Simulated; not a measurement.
# Simulated STM of 1T-HfO2 on Pt(111), part 2 of 2

Aim: Tersoff-Hamann images and vacuum spectra of 1T-HfO2 on Pt(111).

Plane-wave DFT, PBE-D3(BJ), built-in PAW (the session's first sound run).

So far. Step 2 (Relaxing the slab): The work function of the upper face is 5.07 eV.

## Step 3: Band densities for the images (continued)

Band density in the ca plane at fractional y = 0.500, with atoms of Pt and O and Hf within 0.2 Å of it.

Ten steps, logarithmic in the rise over the least value, from '0' (0.00 Å⁻³) to '9' (0.77 Å⁻³), each cell a mean:
```
99731222101221147999874210000000000000000000
87523444212444225787753100000001100000000000
54224665424666422455432100000001100000000000
32135776435676521233221000000000000000000000
54224665324666422455432000000000000000000000
87522444213444225788753101100000000000000000
99731222101222147999974114322100000000000000
99740121001111148999974115432100000000000000
88632333112333136888863102211100000000000000
75324565323555324676542100000000000000000000
33235676424676422333321000000000000000000000
33225676424676422333322100000000000000000000
75323555323565324676543100000000000000000000
88631332112333137888864210000000000000000000
99740111001111148999974210000000000000000000
```
Columns run along c (16.0 Å, from fractional 0.30 to 0.84 of the cell), rows up along a (5.6 Å). Atoms in or near the plane, at fractional coordinates: Pt at (0.52, 0.00), Pt at (0.52, 0.50), O at (0.62, 0.50), Hf at (0.65, 0.17), O at (0.69, 0.83).

By hand: a state at energy E under a flat barrier decays with κ = 0.512 √(barrier in eV) Å⁻¹. For the window at +0.1 V the mean barrier is 5.07 − (+0.05) = 5.02 eV, so κ = 1.15 Å⁻¹ for states at the zone centre; the fit gives 1.31 Å⁻¹. It is larger, as for states with momentum along the surface, which decay faster.

Over the biases and setpoints the corrugation runs from 0.0077 to 0.29 Å.

## Step 4: The same run with other settings

A run with a changed input: it repeats the earlier run that gave the images with kpoints.mp_grid.grid from [12, 12, 1] to [3, 3, 1]; its output block differs too.

The input, input.yaml:

```yaml
crystal:
  lattice:
    - [5.6118446165, 0.0, 0.0]
    - [-2.8059223083, 4.86, 0.0]
    - [0.0, 0.0, 29.3082300415]
  atoms:
    - { symbol: Pt, position: [0.0, 0.0, 0.2900209255] }
    - { symbol: Pt, position: [0.0, 0.5, 0.2900209255] }
    - { symbol: Pt, position: [0.5, 0.0, 0.2900209255] }
    - { symbol: Pt, position: [0.5, 0.5, 0.2900209255] }
    - { symbol: Pt, position: [0.3333333333, 0.1666666667, 0.3672420013] }
    - { symbol: Pt, position: [0.3333333333, 0.6666666667, 0.3672420013] }
    - { symbol: Pt, position: [0.8333333333, 0.1666666667, 0.3672420013] }
    - { symbol: Pt, position: [0.8333333333, 0.6666666667, 0.3672420013] }
[... 13 atom lines left out ...]
    - { symbol: Hf, position: [0.1664021136, 0.5000029004, 0.6519960263] }
    - { symbol: O, position: [0.4999898133, 0.8327408092, 0.6852706952] }
    - { symbol: O, position: [0.8327509959, 0.5000101867, 0.6852706952] }
    - { symbol: O, position: [0.1672591908, 0.1672490041, 0.6852706952] }
kpoints:
  mp_grid: { grid: [3, 3, 1] }
hamiltonian:
  xc: pbe
  dispersion: d3bj
scf:
  occupations: { method: fermi_dirac, width: 0.05 }
  convergence: { dr2_threshold: 1.0e-09 }
  n_extra_bands: 46
efield:
  axis: 3
  dipole_correction: true
  ramp_position: 0.97
  ramp_width: 0.06
output:
  band_densities: [{ e_range: [-0.5, 0] }, { e_range: [0, 0.5] }]
  write_potential: true
  write_density: true
  volumetric_format: npy
```

Launch:

```bash
$ dft run input.yaml --threads 4 --pin off --max-ram 12288MiB --backend cpu --events-out ev --progress --plain --runs-dir out
```

Run time: 23 s. Hardware: 4 threads of Intel Xeon Platinum 8488C (Sapphire Rapids), shared host; peak memory 2.8 GiB; 87 s of CPU time.

```csv
quantity,this run,earlier run,difference
"work function, upper face (eV)",5.227,5.072,0.16
"work function, lower face (eV)",5.837,5.668,0.17
dipole along the normal (e·Å),0.09194,0.08982,0.0021
decay constant at -0.5 V (Å⁻¹),1.170,1.220,-0.050
"corrugation at -0.5 V, setpoint from 3 Å (Å)",0.09820,0.1291,-0.031
decay constant at +0.5 V (Å⁻¹),1.287,1.130,0.16
"corrugation at +0.5 V, setpoint from 3 Å (Å)",0.9133,0.06283,0.85
```

What moves beyond 0.01 in its unit (for the dipole 0.5 % and 5e-5 e·Å, for corrugations under 0.1 Å a tenth of their size): corrugation at +0.5 V, setpoint from 3 Å (+0.85 Å), work function, lower face (+0.169 eV), decay constant at +0.5 V (+0.156 Å⁻¹), work function, upper face (+0.155 eV) and decay constant at -0.5 V (-0.0499 Å⁻¹), among others.

The change shows in the results, which are not taken further.

## Step 5: Varying the input

Another changed input: it repeats the earlier run that gave the images with kpoints.mp_grid.grid from [12, 12, 1] to [10, 10, 1] and scf.convergence.dr2_threshold from 1e-09 to 0.0001; its output block differs too.

Edit input.yaml of step 4 so:

```diff
@@ -32,3 +32,3 @@
 kpoints:
-  mp_grid: { grid: [3, 3, 1] }
+  mp_grid: { grid: [10, 10, 1] }
 hamiltonian:
@@ -38,3 +38,3 @@
   occupations: { method: fermi_dirac, width: 0.05 }
-  convergence: { dr2_threshold: 1.0e-09 }
+  convergence: { dr2_threshold: 0.0001 }
   n_extra_bands: 46
```

Wall time 1.9 min (4 threads); peak memory 6 GiB.

```csv
quantity,this run,earlier run,difference
"work function, upper face (eV)",5.076,5.072,0.0042
"work function, lower face (eV)",5.655,5.668,-0.012
dipole along the normal (e·Å),0.08733,0.08982,-0.0025
decay constant at -0.5 V (Å⁻¹),1.208,1.220,-0.012
"corrugation at -0.5 V, setpoint from 3 Å (Å)",0.1359,0.1291,0.0068
decay constant at +0.5 V (Å⁻¹),1.116,1.130,-0.014
"corrugation at +0.5 V, setpoint from 3 Å (Å)",0.05969,0.06283,-0.0031
```

What moves beyond 0.01 in its unit (for the dipole 0.5 % and 5e-5 e·Å, for corrugations under 0.1 Å a tenth of their size): dipole along the normal (-0.0025 e·Å), decay constant at +0.5 V (-0.0142 Å⁻¹), work function, lower face (-0.0124 eV) and decay constant at -0.5 V (-0.0123 Å⁻¹).

The change shows in the results, which are not taken further.

## Step 6: What came out

```yaml
work_function: 5.07 eV
filled_states_sample_bias_minus_0p1_v_setpoint_the_mean_density_at_3_a: corrugation 0.14 Å, highest over O
filled_states_sample_bias_minus_0p1_v_setpoint_the_mean_density_at_5_a: corrugation 0.014 Å, highest over O
filled_states_sample_bias_minus_0p5_v_setpoint_the_mean_density_at_3_a: corrugation 0.13 Å, highest over O
filled_states_sample_bias_minus_0p5_v_setpoint_the_mean_density_at_5_a: corrugation 0.018 Å, highest over O
filled_states_sample_bias_minus_1_v_setpoint_the_mean_density_at_3_a: corrugation 0.13 Å, highest over O
filled_states_sample_bias_minus_1_v_setpoint_the_mean_density_at_5_a: corrugation 0.016 Å, highest over O
empty_states_sample_bias_plus_0p1_v_setpoint_the_mean_density_at_3_a: corrugation 0.29 Å, highest over O
empty_states_sample_bias_plus_0p1_v_setpoint_the_mean_density_at_5_a: corrugation 0.061 Å, highest over O
empty_states_sample_bias_plus_0p5_v_setpoint_the_mean_density_at_3_a: corrugation 0.063 Å, highest over O
empty_states_sample_bias_plus_0p5_v_setpoint_the_mean_density_at_5_a: corrugation 0.0077 Å, too flat to name a site
empty_states_sample_bias_plus_1_v_setpoint_the_mean_density_at_3_a: corrugation 0.054 Å, highest over O
empty_states_sample_bias_plus_1_v_setpoint_the_mean_density_at_5_a: corrugation 0.012 Å, highest over O
```

**Reading.** The bright spots lie over O in the filled states and over O in the empty states, with corrugations from 0.0077 to 0.29 Å. Between 3 and 5 Å the density falls as exp(−2κz) with κ from 1.08 to 1.31 Å⁻¹, so the current drops by a factor of 8.8 to 14 per ångström. Windows of 0.1 eV or less hold few states of the mesh, so their images are sensitive to sampling. The Tersoff-Hamann model takes an s-wave tip and leaves out forces between tip and sample. The metal is strained in the plane to fit the layer, and one registry was run. Spin-orbit coupling is left out, which matters for the bands of elements this heavy.

[Logs are printed without paths, hosts, clocks, repeated set-up lines and the standing remarks that a program may print on its own settings, such as how far it seeks lower states.]

[Hosts, paths, dates, database ids (printed as entryN), source tags and the programs' standing remarks are cut or masked in the printed files.]
